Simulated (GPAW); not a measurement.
**Ballistic transport through a Pd chain with a Ti atom bridging one bond, from relaxation to T(E)**

How well does a Pd chain with a Ti atom bridging one bond conduct once its atoms have relaxed, and how much do cheaper levels lose?

Calculated with GPAW 26.7.0; GPAW LCAO, PAW setups; relaxation of the junction within the symmetry of its start, lead ends held, in the first sound run; inputs show where later runs differ.

Report form: the programs' logs are mostly left out.

**1. The structure**

The cell holds 17 atoms: 16 Pd and 1 Ti. Cell: a = 9.000 Å, b = 9.000 Å, c = 40.200 Å, α = 90.0°, β = 90.0°, γ = 90.0°. Regions: left lead, 8 atoms (8 Pd); channel, 1 atom (1 Ti); right lead, 8 atoms (8 Pd). Vacuum lies along a and b. The structure is stacked along c, and the current runs across the ab planes.

**2. Relaxation**

Transmission follows bond lengths closely, so the atoms between the held lead ends are relaxed first, within whatever symmetry the start has.

run.py

```python
import json
from ase import Atoms
from ase.constraints import FixAtoms
from ase.optimize import BFGS
from gpaw import GPAW, FermiDirac

device = Atoms(
    ['Pd', 'Pd', 'Pd', 'Pd', 'Pd', 'Pd', 'Pd', 'Pd', 'Ti', 'Pd', 'Pd', 'Pd', 'Pd', 'Pd', 'Pd', 'Pd', 'Pd'],
    positions=[
        [4.50000, 4.50000, 1.25000],
        [4.50000, 4.50000, 3.75000],
        [4.50000, 4.50000, 6.25000],
        [4.50000, 4.50000, 8.75000],
        [4.50000, 4.50000, 11.25000],
        [4.50000, 4.50000, 13.75000],
        [4.50000, 4.50000, 16.25000],
        [4.50000, 4.50000, 18.75000],
        [6.41204, 4.50000, 20.10000],
        [4.50000, 4.50000, 21.45000],
        [4.50000, 4.50000, 23.95000],
        [4.50000, 4.50000, 26.45000],
        [4.50000, 4.50000, 28.95000],
        [4.50000, 4.50000, 31.45000],
        [4.50000, 4.50000, 33.95000],
        [4.50000, 4.50000, 36.45000],
        [4.50000, 4.50000, 38.95000]],
    cell=[[9.0, 0.0, 0.0], [0.0, 9.0, 0.0], [0.0, 0.0, 40.2]],
    pbc=True)

device.set_constraint(FixAtoms([0, 1, 2, 3, 4, 5, 6, 10, 11, 12, 13, 14, 15, 16]))
device.calc = GPAW(mode='lcao', basis='dzp', xc='PBE', h=0.18,
                   kpts={'size': (1, 1, 2), 'gamma': True},
                   symmetry={'tolerance': 1e-3, 'extra_ids': [1, 1, 1, 1, 1, 1, 1, 0, 0, 0, 1, 1, 1, 1, 1, 1, 1]},
                   occupations=FermiDirac(0.1), maxiter=250,
                   mixer=dict(beta=0.1, nmaxold=8, weight=100.0),
                   convergence=dict(density=0.0001), txt='relax.txt')
path = []
opt = BFGS(device, maxstep=0.15)
opt.attach(lambda: path.append((device.get_potential_energy(), device.positions.tolist(), device.get_forces().tolist())))
relaxed = bool(opt.run(fmax=0.05, steps=50))
json.dump(dict(relaxed=relaxed, path=path, positions=device.positions.tolist(), moments=device.get_magnetic_moments().tolist(),
               forces=device.get_forces(apply_constraint=False).tolist()), open('result.json', 'w'))
```

On the command line:

```sh
$ OMP_NUM_THREADS=1 OPENBLAS_NUM_THREADS=1 python run.py
```

Run time: 39 min. Hardware: 1 thread of Arm Neoverse V1, shared host; peak memory 2.3 GiB.

The steps of the relaxation:

```tsv
step	energy less that of the first step (eV)	largest force (eV/Å)
1	0.0000	1.9202
2	-0.0732	1.4564
3	-0.1657	0.7735
4	-0.1767	0.4508
5	-0.1915	0.1833
6	-0.2019	0.0947
7	-0.2031	0.0724
8	-0.2061	0.1627
9	-0.2043	0.0535
10	-0.2033	0.0917
11	-0.1995	0.0785
12	-0.2018	0.0919
13	-0.2049	0.0262
```

The atoms that moved most (Å):

```tsv
atom	dx	dy	dz	length
Ti9	-0.133	0.000	0.000	0.133
Pd10	0.049	0.000	0.041	0.063
Pd8	0.049	0.000	-0.041	0.063
```

The relaxation lowered the energy of the cell by 0.205 eV (energies extrapolated to zero smearing; the optimiser's log prints free energies). The largest force left on a free atom is 0.026 eV/Å.

**3. Double-zeta polarised basis**

Localised orbitals split the wire into layers that couple to their neighbours alone, which is what the Green's function method needs; double zeta with polarisation is the usual level for numbers.

This step: GPAW LCAO, PAW setups; Landauer transmission from Green's functions with principal layers (ASE), zero bias (GPAW 26.7.0).

run.py

```python
import json
import numpy as np
from ase import Atoms
from ase.transport.calculators import TransportCalculator
from gpaw import GPAW, FermiDirac
from gpaw.lcao.tools import get_lcao_hamiltonian
from scipy.linalg import eigh

# The junction with lead layers at both ends, along the third cell vector
device = Atoms(
    ['Pd', 'Pd', 'Pd', 'Pd', 'Pd', 'Pd', 'Pd', 'Pd', 'Ti', 'Pd', 'Pd', 'Pd', 'Pd', 'Pd', 'Pd', 'Pd', 'Pd'],
    positions=[
        [4.50000, 4.50000, 1.25000],
        [4.50000, 4.50000, 3.75000],
        [4.50000, 4.50000, 6.25000],
        [4.50000, 4.50000, 8.75000],
        [4.50000, 4.50000, 11.25000],
        [4.50000, 4.50000, 13.75000],
        [4.50000, 4.50000, 16.25000],
        [4.54871, 4.50000, 18.70929],
        [6.27857, 4.50000, 20.10000],
        [4.54871, 4.50000, 21.49071],
        [4.50000, 4.50000, 23.95000],
        [4.50000, 4.50000, 26.45000],
        [4.50000, 4.50000, 28.95000],
        [4.50000, 4.50000, 31.45000],
        [4.50000, 4.50000, 33.95000],
        [4.50000, 4.50000, 36.45000],
        [4.50000, 4.50000, 38.95000]],
    cell=[[9.0, 0.0, 0.0], [0.0, 9.0, 0.0], [0.0, 0.0, 40.2]],
    pbc=True)

# One principal layer of the lead: the first 5 atoms of the device
lead = Atoms(
    ['Pd', 'Pd', 'Pd', 'Pd', 'Pd'],
    positions=[
        [4.50000, 4.50000, 1.25000],
        [4.50000, 4.50000, 3.75000],
        [4.50000, 4.50000, 6.25000],
        [4.50000, 4.50000, 8.75000],
        [4.50000, 4.50000, 11.25000]],
    cell=[[9.0, 0.0, 0.0], [0.0, 9.0, 0.0], [0.0, 0.0, 12.5]],
    pbc=True)

settings = dict(mode='lcao', basis='dzp', xc='PBE', h=0.2,
                occupations=FermiDirac(0.1), maxiter=250,
                mixer=dict(beta=0.1, nmaxold=8, weight=100.0),
                convergence=dict(density=0.0001))
energies = np.arange(-2, 2 + 1e-9, 0.025)
eta = 0.0001
n1, n2 = 1, 1
# k and -k transmit alike, so half of the mesh across the current serves
mesh = [(i, j) for i in range(n1) for j in range(n2) if (i, j) <= (-i % n1, -j % n2)]
weights = np.array([1 if (i, j) == (-i % n1, -j % n2) else 2 for i, j in mesh]) / (n1 * n2)

# [... helper functions left out ...]
fermi_lead = ground_state(lead, (1, 1, 9), 'lead.txt')
fermi_device = ground_state(device, (1, 1, 2), 'device.txt')
# [... loop over the mesh left out, but for ...]
        # Shift the lead onto the potential of the device's first layer
        shift = ((H[:, 0, 0] - H0[:, 0, 0]) / S0[0, 0]).real.mean()
# [...]
kT = 8.617333e-5 * 300
bias = [0.1, 0.2, 0.5, 1.0, 1.5, 2.0]
# [... integrals and printing left out ...]
```

Elapsed: 6.5 min, on 1 thread; peak memory 1.7 GiB.

Numbers from this step:

```
conductance                                             : 1.157 G₀
largest coupling past the next principal layer          : 1.07e-4 eV
largest misfit of the first principal layer             : 0.05706 eV
shift that aligns the lead                              : -0.002308 eV
basis functions of the junction                         : 461
basis functions of a principal layer                    : 135
transmission at the Fermi level (one spin)              : 1.181
open channels of the lead at the Fermi level (one spin) : 4
```

One spin. Table of transmission, zone mean by energy, zero at the Fermi level:

```tsv
energy (eV)	transmission, zone mean
-2.000	1.23
-1.900	1.42
-1.875	1.46
-1.800	0.571
-1.700	0.591
-1.600	0.554
-1.500	0.518
-1.400	0.501
-1.300	0.503
-1.200	0.520
-1.100	0.545
-1.000	0.568
-0.900	0.584
-0.800	0.595
-0.700	0.639
-0.600	0.772
-0.500	1.18
-0.475	1.98
-0.400	1.28
-0.300	1.30
-0.200	1.31
-0.100	1.29
0.000	1.18
0.100	0.852
0.200	0.174
0.300	0.997
0.400	0.851
0.500	0.220
0.600	0.0612
0.700	0.260
0.750	0.288
0.800	0.250
0.900	7.2e-4
1.000	0.646
1.050	0.730
1.100	0.641
1.200	0.0163
1.300	0.363
1.400	0.635
1.500	0.748
1.600	0.807
1.700	0.845
1.800	0.872
1.900	0.893
2.000	0.909
```

Crossings of the lead's bands, unfolded to its shortest repeat. The open channels, zone mean by energy, zero at the Fermi level:

```tsv
energy (eV)	open channels, zone mean
-2.000	3
-1.900	3
-1.800	3
-1.700	3
-1.600	3
-1.500	3
-1.400	3
-1.300	3
-1.200	3
-1.100	3
-1.000	5
-0.900	5
-0.800	5
-0.700	5
-0.600	5
-0.500	5
-0.400	4
-0.300	4
-0.200	4
-0.100	4
0.000	4
0.100	4
0.200	1
0.300	1
0.400	1
0.500	1
0.600	1
0.700	1
0.800	1
0.900	1
1.000	1
1.100	1
1.200	1
1.300	1
1.400	1
1.500	1
1.600	1
1.700	1
1.800	1
1.900	1
2.000	1
```

Not self-consistent under bias; the bias window is split evenly. The current through one cell, from the zero-bias transmission by bias:

```tsv
bias (V)	current through one cell, from the zero-bias transmission (μA)
0.100	8.89
0.200	17.4
0.500	39.4
1.000	79.0
1.500	97.9
2.000	114
```

Transmission of the three most open eigenchannels against energy, zero at the Fermi level:

```tsv
energy (eV)	channel 1	channel 2	channel 3
-2.000	0.750	0.381	0.101
-1.900	0.941	0.379	0.104
-1.800	0.360	0.207	0.00363
-1.700	0.336	0.254	0.00193
-1.600	0.316	0.238	1.6e-4
-1.500	0.307	0.210	0.00162
-1.400	0.307	0.182	0.0114
-1.300	0.313	0.156	0.0333
-1.200	0.318	0.134	0.0684
-1.100	0.317	0.114	0.113
-1.000	0.305	0.168	0.0941
-0.900	0.282	0.223	0.0789
-0.800	0.264	0.263	0.0666
-0.700	0.340	0.242	0.0569
-0.600	0.493	0.231	0.0469
-0.500	0.934	0.220	0.0304
-0.400	0.994	0.226	0.0617
-0.300	0.995	0.229	0.0748
-0.200	0.987	0.233	0.0894
-0.100	0.969	0.219	0.103
0.000	0.922	0.155	0.103
0.100	0.772	0.0500	0.0302
0.200	0.174	1.2e-5	2.8e-11
0.300	0.996	1.3e-5	1.5e-12
0.400	0.851	1.3e-5	1.5e-12
0.500	0.220	1.3e-5	1.4e-12
0.600	0.0612	1.3e-5	1.7e-12
0.700	0.260	1.4e-5	1.6e-12
0.800	0.249	1.4e-5	1.5e-12
0.900	7.1e-4	9.2e-6	1.0e-12
1.000	0.646	1.4e-5	1.5e-12
1.100	0.641	1.4e-5	1.5e-12
1.200	0.0163	1.5e-5	1.4e-12
1.300	0.362	1.5e-5	1.5e-12
1.400	0.635	1.5e-5	1.5e-12
1.500	0.748	1.6e-5	1.5e-12
1.600	0.807	1.6e-5	1.5e-12
1.700	0.845	1.6e-5	1.5e-12
1.800	0.872	1.6e-5	1.5e-12
1.900	0.892	1.7e-5	1.5e-12
2.000	0.909	1.7e-5	1.5e-12
```

Couplings past the next layer reach 1.1e-4 eV, small enough to drop; the matrix elements of the cell's first layer differ from the bulk lead's by up to 0.057 eV. That layer keeps its own values in the calculation, and only beyond it is the lead taken as perfect. The Fermi levels of lead and junction count from different zeros of potential, one for each periodic cell; with both set to zero, the small remaining shift is what aligns them. By hand: G = 1.157 × 77.48 μS = 89.6 μS, a resistance of 11.2 kΩ; at 0.1 V a linear junction would pass 8.96 μA, and the integral over the bias window gives 8.89 μA.

**4. GPAW, szp: basis = "szp(dzp)"**

One radial function a shell plus polarisation makes the matrices smaller; the question is what that costs.

Edit run.py of step 3 so:

```diff
@@ -44,3 +44,3 @@
 
-settings = dict(mode='lcao', basis='dzp', xc='PBE', h=0.2,
+settings = dict(mode='lcao', basis='szp(dzp)', xc='PBE', h=0.2,
                 occupations=FermiDirac(0.1), maxiter=250,
```

Run time: 3.6 min. Hardware: 1 thread; peak memory 1.6 GiB.

Numbers from this step:

| Item | Value |
| --- | --- |
| conductance | 1.056 G₀ |
| largest coupling past the next principal layer | 1.09e-4 eV |
| largest misfit of the first principal layer | 0.05927 eV |
| shift that aligns the lead | -0.001459 eV |
| basis functions of the junction | 256 |
| basis functions of a principal layer | 75 |
| transmission at the Fermi level (one spin) | 1.078 |

One spin. Table of transmission, zone mean by energy, zero at the Fermi level:

energy (eV), transmission, zone mean and a bar:
```
   -2.000       0.79 ##################
   -1.900       0.80 ##################
   -1.800       0.93 #####################
   -1.700       1.30 ##############################
   -1.600       0.60 ##############
   -1.500       0.47 ###########
   -1.400       0.44 ##########
   -1.300       0.43 ##########
   -1.200       0.43 ##########
   -1.100       0.43 ##########
   -1.000       0.41 #########
   -0.900       0.39 #########
   -0.800       0.38 #########
   -0.700       0.38 ########
   -0.600       0.40 #########
   -0.500       0.44 ##########
   -0.400       0.58 #############
   -0.300       1.08 #########################
   -0.200       1.18 ###########################
   -0.150       1.20 ############################
   -0.100       1.19 ###########################
    0.000       1.08 #########################
    0.100       0.90 #####################
    0.200       0.72 ################
    0.250       1.00 #######################
    0.300       0.94 ######################
    0.400       0.35 ########
    0.500       0.06 #
    0.600       0.21 #####
    0.700       0.08 ##
    0.800       0.15 ###
    0.900       0.76 #################
    1.000       0.92 #####################
    1.075       0.94 ######################
    1.100       0.93 #####################
    1.200       0.86 ####################
    1.300       0.49 ###########
    1.400       0.01 
    1.500       0.42 #########
    1.600       0.66 ###############
    1.700       0.76 ##################
    1.800       0.82 ###################
    1.900       0.85 ####################
    2.000       0.88 ####################
```

Not self-consistent under bias; the bias window is split evenly. The current through one cell, from the zero-bias transmission by bias:

```tsv
bias (V)	current through one cell, from the zero-bias transmission (μA)
0.100	8.14
0.200	16.1
0.500	38.1
1.000	62.1
1.500	72.3
2.000	90.4
```

Transmission of the three most open eigenchannels against energy, zero at the Fermi level:

```tsv
energy (eV)	channel 1	channel 2	channel 3
-2.000	0.495	0.256	0.0428
-1.900	0.497	0.259	0.0433
-1.800	0.626	0.249	0.0557
-1.700	0.975	0.236	0.0913
-1.600	0.254	0.225	0.122
-1.500	0.220	0.130	0.116
-1.400	0.219	0.125	0.0962
-1.300	0.217	0.115	0.101
-1.200	0.212	0.114	0.104
-1.100	0.201	0.133	0.0914
-1.000	0.183	0.149	0.0808
-0.900	0.169	0.152	0.0706
-0.800	0.161	0.154	0.0625
-0.700	0.177	0.144	0.0542
-0.600	0.228	0.126	0.0415
-0.500	0.267	0.131	0.0419
-0.400	0.409	0.131	0.0369
-0.300	0.922	0.136	0.0258
-0.200	0.984	0.140	0.0592
-0.100	0.993	0.123	0.0751
0.000	0.958	0.0668	0.0520
0.100	0.896	2.5e-6	6.2e-10
0.200	0.720	2.7e-6	0
0.300	0.942	2.6e-6	0
0.400	0.353	2.6e-6	0
0.500	0.0646	2.7e-6	0
0.600	0.207	2.7e-6	0
0.700	0.0765	2.8e-6	0
0.800	0.151	2.7e-6	0
0.900	0.758	2.8e-6	0
1.000	0.921	2.8e-6	0
1.100	0.934	2.9e-6	0
1.200	0.859	2.9e-6	0
1.300	0.493	2.9e-6	0
1.400	0.00988	3.3e-6	0
1.500	0.419	3.1e-6	0
1.600	0.658	3.1e-6	0
1.700	0.764	3.2e-6	0
1.800	0.820	3.2e-6	0
1.900	0.854	3.2e-6	0
2.000	0.877	3.3e-6	0
```

The conductance, 1.06 G₀, lies 8.7 % below that of the dzp run.

**5. GPAW, sz: basis = "sz(dzp)"**

One function for each valence shell of the setup, as for a first survey of a large system.

Edit run.py of step 4 so:

```diff
@@ -44,3 +44,3 @@
 
-settings = dict(mode='lcao', basis='szp(dzp)', xc='PBE', h=0.2,
+settings = dict(mode='lcao', basis='sz(dzp)', xc='PBE', h=0.2,
                 occupations=FermiDirac(0.1), maxiter=250,
```

Wall time 3.2 min (1 thread); peak memory 1.5 GiB.

This step gave:

```
conductance                                 : 1.044 G₀
largest misfit of the first principal layer : 0.04511 eV
shift that aligns the lead                  : 5.64e-4 eV
basis functions of the junction             : 205
basis functions of a principal layer        : 60
transmission at the Fermi level (one spin)  : 1.066
```

One spin. Table of transmission, zone mean by energy, zero at the Fermi level:

energy (eV), transmission, zone mean and a bar:
```
   -2.000       0.70 #################
   -1.900       0.91 ######################
   -1.825       1.25 ##############################
   -1.800       1.10 ##########################
   -1.700       0.47 ###########
   -1.600       0.37 #########
   -1.500       0.36 #########
   -1.400       0.36 #########
   -1.300       0.37 #########
   -1.200       0.39 #########
   -1.100       0.39 #########
   -1.000       0.40 ##########
   -0.900       0.39 #########
   -0.800       0.39 #########
   -0.700       0.40 ##########
   -0.600       0.44 ##########
   -0.500       0.52 ############
   -0.400       0.75 ##################
   -0.325       1.12 ###########################
   -0.300       0.92 ######################
   -0.200       1.18 ############################
   -0.150       1.18 ############################
   -0.100       1.18 ############################
    0.000       1.07 ##########################
    0.100       0.86 #####################
    0.200       0.55 #############
    0.275       1.00 ########################
    0.300       0.98 #######################
    0.400       0.32 ########
    0.500       0.11 ##
    0.600       0.21 #####
    0.700       0.05 #
    0.800       0.17 ####
    0.900       0.73 ##################
    1.000       0.91 ######################
    1.075       0.93 ######################
    1.100       0.93 ######################
    1.200       0.86 #####################
    1.300       0.56 #############
    1.400       0.00 
    1.500       0.33 ########
    1.600       0.61 ###############
    1.700       0.74 ##################
    1.800       0.80 ###################
    1.900       0.84 ####################
    2.000       0.86 #####################
```

The conductance, 1.04 G₀, lies 10 % below that of the dzp run.

**6. revPBE in the dzp basis: xc = "revPBE"**

Back in the dzp basis, the functional changes from PBE to revPBE, to set the spread between functionals beside that between bases.

Edit run.py of step 5 so:

```diff
@@ -44,3 +44,3 @@
 
-settings = dict(mode='lcao', basis='sz(dzp)', xc='PBE', h=0.2,
+settings = dict(mode='lcao', basis='dzp', xc='revPBE', h=0.2,
                 occupations=FermiDirac(0.1), maxiter=250,
```

It took 7.3 min on 1 thread; peak memory 1.7 GiB.

This step gave:

| Property | Result |
| --- | --- |
| conductance | 1.146 G₀ |
| largest coupling past the next principal layer | 1.03e-4 eV |
| largest misfit of the first principal layer | 0.05499 eV |
| shift that aligns the lead | 1.20e-4 eV |
| basis functions of the junction | 461 |
| basis functions of a principal layer | 135 |
| transmission at the Fermi level (one spin) | 1.170 |

The conductance, 1.15 G₀, lies 0.9 % below that of the dzp run.

**7. Without the relaxation: geometry = "as built"**

The dzp basis with PBE on the structure as first built shows what the relaxation was worth.

Edit run.py of step 6 so:

```diff
@@ -19,5 +19,5 @@
         [4.50000, 4.50000, 16.25000],
-        [4.54871, 4.50000, 18.70929],
-        [6.27857, 4.50000, 20.10000],
-        [4.54871, 4.50000, 21.49071],
+        [4.50000, 4.50000, 18.75000],
+        [6.41204, 4.50000, 20.10000],
+        [4.50000, 4.50000, 21.45000],
         [4.50000, 4.50000, 23.95000],
@@ -44,3 +44,3 @@
 
-settings = dict(mode='lcao', basis='dzp', xc='revPBE', h=0.2,
+settings = dict(mode='lcao', basis='dzp', xc='PBE', h=0.2,
                 occupations=FermiDirac(0.1), maxiter=250,
```

It took 8.4 min on 1 thread; peak memory 1.7 GiB.

Numbers from this step:

```yaml
conductance: 1.212 G₀
largest_coupling_past_the_next_principal_layer: 1.07e-4 eV
largest_misfit_of_the_first_principal_layer: 0.04759 eV
shift_that_aligns_the_lead: -8.44e-4 eV
transmission_at_the_fermi_level_one_spin: 1.259
```

The conductance, 1.21 G₀, lies 4.8 % above that of the dzp run. At 0.15 eV T drops to or jumps from 0.0452 where the lead's channel count changes: a band edge of the lead lies in the thermal window, and enters the average.

**8. The ladder**

Times are for 1 thread of Arm Neoverse V1, shared host. The series side by side:

```tsv
no.	run	conductance (G₀)	time	memory (GiB)
1	dzp	1.157	6.5 min	1.7
2	szp	1.056	3.6 min	1.6
3	sz	1.044	3.2 min	1.5
4	dzp revPBE	1.146	7.3 min	1.7
5	asbuilt	1.212	8.4 min	1.7
```

[end of part 1 of 2]

[Logs are printed without paths, hosts, clocks, repeated set-up lines and the standing remarks that a program may print on its own settings, such as how far it seeks lower states.]

[Hosts, paths, dates, database ids (printed as entryN), source tags and the programs' standing remarks are cut or masked in the printed files.]
